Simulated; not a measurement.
## From PBEsol to G0W0: SnGe (honeycomb monolayer)

How far does one-shot GW move the PBEsol gap of SnGe (honeycomb monolayer)?

Method: PBEsol, then G0W0 on it, plane waves, PAW.

This is a report of a sequence of runs, with most program output left out.

### 1. Starting point

The cell holds 2 atoms: 1 Sn and 1 Ge. Cell: a = 4.302 Å, b = 4.302 Å, c = 24.700 Å, α = 90.0°, β = 90.0°, γ = 120.0°. Vacuum lies along c.

The structure was relaxed with PBEsol. The runs that relaxed it are not among those shown. The Coulomb interaction is cut off across the vacuum.

### 2. Bands along the symmetry lines

Levels along a band path, at the cheap level, show where the edges lie and whether the meshes to come will hold them.

This step: DFT, PBEsol, plane waves, PAW; PAW set soft_1.

Contents of input.yaml:

```yaml
crystal:
  lattice:
    - [4.3015682182, 0.0, 0.0]
    - [-2.1507841091, 3.725267353, 0.0]
    - [0.0, 0.0, 24.7]
  atoms:
    - { symbol: Sn, position: [0.3333333333, 0.6666666667, 0.484847451] }
    - { symbol: Ge, position: [0.6666666667, 0.3333333333, 0.515152549] }
  periodic: [true, true, false]
kpoints:
  mp_grid: { grid: [6, 6, 1] }
  band_path:
    path:
      - [0, 0, 0]
      - [0.5, 0, 0]
      - [0.3333333333333, 0.3333333333333, 0]
      - [0, 0, 0]
    npoints: 10
hamiltonian:
  xc: pbesol
  pseudopotentials: { kind: paw, paw: { folder: soft_1 }, xc_functional: pbe }
scf:
  occupations: { method: fermi_dirac, width: 0.02 }
  n_extra_bands: 4
output:
  eigenvalues: true
  write_density: true
  write_potential: true
  elf: true
  volumetric_format: npy
```

On the command line:

```console
dft run input.yaml --threads 8 --pin off --max-ram 17510MiB --backend cpu --events-out ev --progress --plain --runs-dir out
```

Elapsed: 2.4 s, on 8 threads of Arm Neoverse V2, shared host; peak memory 0.64 GiB.

This step gave:

| Quantity | Value |
| --- | --- |
| filled bands | 14 |
| gap | 0.1982 eV |
| valence top at | K |
| conduction bottom at | K |
| least direct gap | 0.1982 eV |
| cell height | 24.7 Å |
| thickness between outer atoms | 0.7485 Å |
| ionisation potential (top face) | 4.649 eV |
| electron affinity (top face) | 4.451 eV |

The gap is direct, at (0.333, 0.333, 0.000).

Electronic bands along the path, in eV, zero at the top of the highest nominally filled band:

| point | band 11 | band 12 | band 13 | band 14 | band 15 | band 16 | band 17 | band 18 |
| --- | --- | --- | --- | --- | --- | --- | --- | --- |
| Γ | -10.31 | -3.21 | -0.21 | -0.21 | 0.48 | 2.34 | 3.76 | 3.76 |
| halfway | -9.71 | -4.47 | -1.78 | -1.07 | 1.71 | 2.30 | 4.30 | 4.96 |
| M | -8.53 | -6.63 | -1.65 | -0.99 | 0.75 | 1.67 | 5.13 | 6.05 |
| halfway | -8.33 | -6.74 | -2.64 | -0.57 | 0.64 | 3.18 | 4.70 | 5.75 |
| K | -7.95 | -7.07 | -3.22 | 0.00 | 0.20 | 4.14 | 5.62 | 5.68 |
| halfway | -9.51 | -4.84 | -1.74 | -1.60 | 1.97 | 3.14 | 3.72 | 4.93 |
| Γ | -10.31 | -3.21 | -0.21 | -0.21 | 0.48 | 2.34 | 3.76 | 3.76 |

Valence density in the ca plane at fractional y = 0.333, with atoms of Ge within 0.2 Å of it. It is the smooth field of the valence electrons, not physical close to the nuclei.

Ten steps, logarithmic in the rise over the least value, from '0' (0 e/Å³) to '9' (36 e/Å³), each cell a mean:
```
00000000000000000000011110000000000000000000
00000000000000000000012221000000000000000000
00000000000000000000125762100000000000000000
00000000000000000000127983100000000000000000
00000000000000000000025752100000000000000000
00000000000000000000012221000000000000000000
00000000000000000000011110000000000000000000
00000000000000000000011000000000000000000000
00000000000000000000010000000000000000000000
00000000000000000000010000000000000000000000
00000000000000000000001000000000000000000000
```
Columns run along c (16.0 Å, from fractional 0.18 to 0.82 of the cell), rows up along a (4.3 Å). Atoms in or near the plane, at fractional coordinates: Ge at (0.52, 0.67).

Electrostatic potential energy in the ca plane at fractional y = 0.333, with atoms of Ge within 0.2 Å of it. With pseudopotentials it is smooth inside the atoms' cores, unlike the true potential.

Values in eV, 6 rows by 16 columns, each cell a mean:
```
  0   0   0   0   0   0  -1  -5 -13  -5   0   0   0   0   0   0
  0   0   0   0   0   0   0 -11 -22 -13  -1   0   0   0   0   0
  0   0   0   0   0   0   0  -9 -22 -12  -1   0   0   0   0   0
  0   0   0   0   0   0  -1  -4  -8  -3   0   0   0   0   0   0
  0   0   0   0   0   0  -2  -6  -5  -1   0   0   0   0   0   0
  0   0   0   0   0   0  -1  -5  -4  -1   0   0   0   0   0   0
```
Columns run along c (16.0 Å, from fractional 0.18 to 0.82 of the cell; values clipped at the 3rd and 97th percentile), rows up along a (4.3 Å). Atoms in or near the plane, at fractional coordinates: Ge at (0.52, 0.67).

### 3. G0W0 on the 6×6×1 mesh

G0W0 replaces the xc potential by the self-energy, built once from these orbitals. Only a window of levels is corrected, while the sums run over the empty bands that the input names. This step takes PAW set soft_1 files.

This step: G0W0 on PBEsol, plane waves, PAW; PAW set soft_1.

input.yaml, the sections that differ from step 2:

```yaml
kpoints:
  mp_grid: { grid: [6, 6, 1] }
scf:
  occupations: { method: fixed }
  convergence: { dr2_threshold: 1.0e-10 }
gw:
  n_empty_bands: 767
  ecut_chi: 90.0
  qp_bands: [v2, c2]
  qp_kpoints: band_edges
  screening: { model: contour_deformation }
# crystal, hamiltonian: as in step 2
# output: removed
```

The job ended after 6.4 min (8 threads; peak memory 14 GiB).

Numbers from this step:

```yaml
bands_summed: 781
plane_waves_in_the_screening_matrix: 777
q_points_in_the_mesh: 36
g0w0_gap_on_the_mesh: 0.2376 eV
k_of_the_valence_top: 0.3333, 0.3333, 0
k_of_the_conduction_bottom: 0.3333, 0.3333, 0
starting_gap_on_the_mesh: 0.1975 eV
z_at_the_valence_top: 0.5612
z_at_the_conduction_bottom: 0.5675
least_direct_g0w0_gap_on_the_computed_points: 0.2376 eV
```

The gap on the mesh goes from 0.20 eV to 0.24 eV, a correction of +0.04 eV. The program marks an edge row as in doubt. Between the two edge states, bare exchange in place of the xc potential would open the gap by 2.48 eV, and correlation takes back 2.44 eV.

Limits: finite bands, cutoff and mesh; coarse mesh for a sheet; no spin-orbit coupling. v1 is the top filled band, c1 the lowest empty one. Levels before and after the correction, in eV, zero at the valence-band top of each column:

|  | conduction bottom | valence top |
| --- | --- | --- |
| Kohn-Sham | 0.20 | 0.00 |
| G0W0 | 0.24 | 0.00 |

|  | level | occupation | energy (eV) |
| --- | --- | --- | --- |
| Kohn-Sham | (0.333 0.333 0) v2 | 2 | -3.221 |
| Kohn-Sham | (0.333 0.333 0) v1 | 2 | 0.000 |
| Kohn-Sham | (0.333 0.333 0) c1 | 0 | 0.198 |
| Kohn-Sham | (0.333 0.333 0) c2 | 0 | 4.141 |
| G0W0 | (0.333 0.333 0) v2 | 2 | -3.188 |
| G0W0 | (0.333 0.333 0) v1 | 2 | 0.000 |
| G0W0 | (0.333 0.333 0) c1 | 0 | 0.238 |
| G0W0 | (0.333 0.333 0) c2 | 0 | 4.142 |

How the two edges are built up, in eV (the quasiparticle level is the starting level plus Σx plus Σc less Vxc):

| run | edge | start | Σx | Σc | Vxc | Z | QP |
| --- | --- | --- | --- | --- | --- | --- | --- |
| G0W0 | valence top | -4.50 | -11.09 | -0.05 | -11.02 | 0.56 | -4.63 |
| G0W0 | conduction bottom | -4.30 | -8.34 | -2.49 | -10.75 | 0.57 | -4.39 |

### 4. What spin-orbit coupling does to the gap

The many-body steps leave out spin-orbit coupling, so its effect is taken from a two-component run, with twice the bands.

This step: DFT, PBEsol with spin-orbit coupling, plane waves, PAW; PAW set soft_1.

Contents of input.yaml:

```yaml
crystal:
  lattice:
    - [4.3015682182, 0.0, 0.0]
    - [-2.1507841091, 3.725267353, 0.0]
    - [0.0, 0.0, 24.7]
  atoms:
    - { symbol: Sn, position: [0.3333333333, 0.6666666667, 0.484847451] }
    - { symbol: Ge, position: [0.6666666667, 0.3333333333, 0.515152549] }
  periodic: [true, true, false]
kpoints:
  mp_grid: { grid: [6, 6, 1] }
  band_path:
    path:
      - [0, 0, 0]
      - [0.5, 0, 0]
      - [0.3333333333333, 0.3333333333333, 0]
      - [0, 0, 0]
    npoints: 10
hamiltonian:
  xc: pbesol
  pseudopotentials: { kind: paw_fr, paw: { folder: soft_1 }, xc_functional: pbe }
scf:
  occupations: { method: fermi_dirac, width: 0.02 }
  n_extra_bands: 8
magnetization:
  noncollinear: true
  spin_orbit: true
output:
  eigenvalues: true
  write_density: true
  write_potential: true
  elf: true
  volumetric_format: npy
```

Run time: 12 s. Hardware: 8 threads; peak memory 1.7 GiB.

Numbers from this step:

```
filled bands                    : 28
gap                             : 0.1656 eV
valence top at                  : K
conduction bottom at            : K
least direct gap                : 0.1656 eV
cell height                     : 24.7 Å
thickness between outer atoms   : 0.7485 Å
ionisation potential (top face) : 4.620 eV
electron affinity (top face)    : 4.455 eV
```

The gap stands −0.03 eV against PBEsol.

With spin-orbit coupling the PBEsol gap goes from 0.198 eV to 0.166 eV, a change of −0.033 eV, read at the same corners and edge points and on the mesh. Added to the G0W0 gap, 0.238 eV, it gives 0.205 eV.

### 5. Outcome

```yaml
pbesol_gap: 0.20 eV, direct
g0w0_gap_on_the_mesh: 0.24 eV, from k = (0.333, 0.333, 0.000) to k = (0.333, 0.333, 0.000)
with_the_spin_orbit_change: 0.20 eV
gw_settings: 6×6×1 mesh, 767 empty bands, screening to 90 eV, PAW set soft_1 files
known_limits: not at the basis limit; coarse mesh for a sheet
```

**Reading.** The correction moves the gap on the mesh from 0.20 eV to 0.24 eV (+0.04 eV): the valence edge shifts by −0.12 eV and the conduction edge by −0.08 eV on the run's own scale; in a sheet such absolute shifts are far from their band limit. Z is 0.56 and 0.57 at the edges, low enough that weight is lost to satellites. The GW step took 6.4 min, about 163 times the 2.4 s of the PBEsol step. Bands and cutoff are finite, so the gap is not at the basis limit. The miss can reach some tenths of an eV and take either sign; the mesh is an error of its own. The mesh in the plane is coarse for a sheet; gap and any exciton binding can still move on denser ones. The program marks a band-edge row as in doubt, so the gap is less sure than its digits.

[Paths, hosts, dates, memory and timing lines, banners, echoed tables and standing remarks are left out of the program output.]

[Logs are printed without paths, hosts, clocks, repeated set-up lines and the standing remarks that a program may print on its own settings, such as how far it seeks lower states.]

[Runs of the session that timed out or met a known fault of the program may be left out.]

[Cells called generated may have been cut or substituted from an entry of the Crystallography Open Database or the Materials Project.]

[Hosts, paths, dates, database ids (printed as entryN), source tags and the programs' standing remarks are cut or masked in the printed files.]
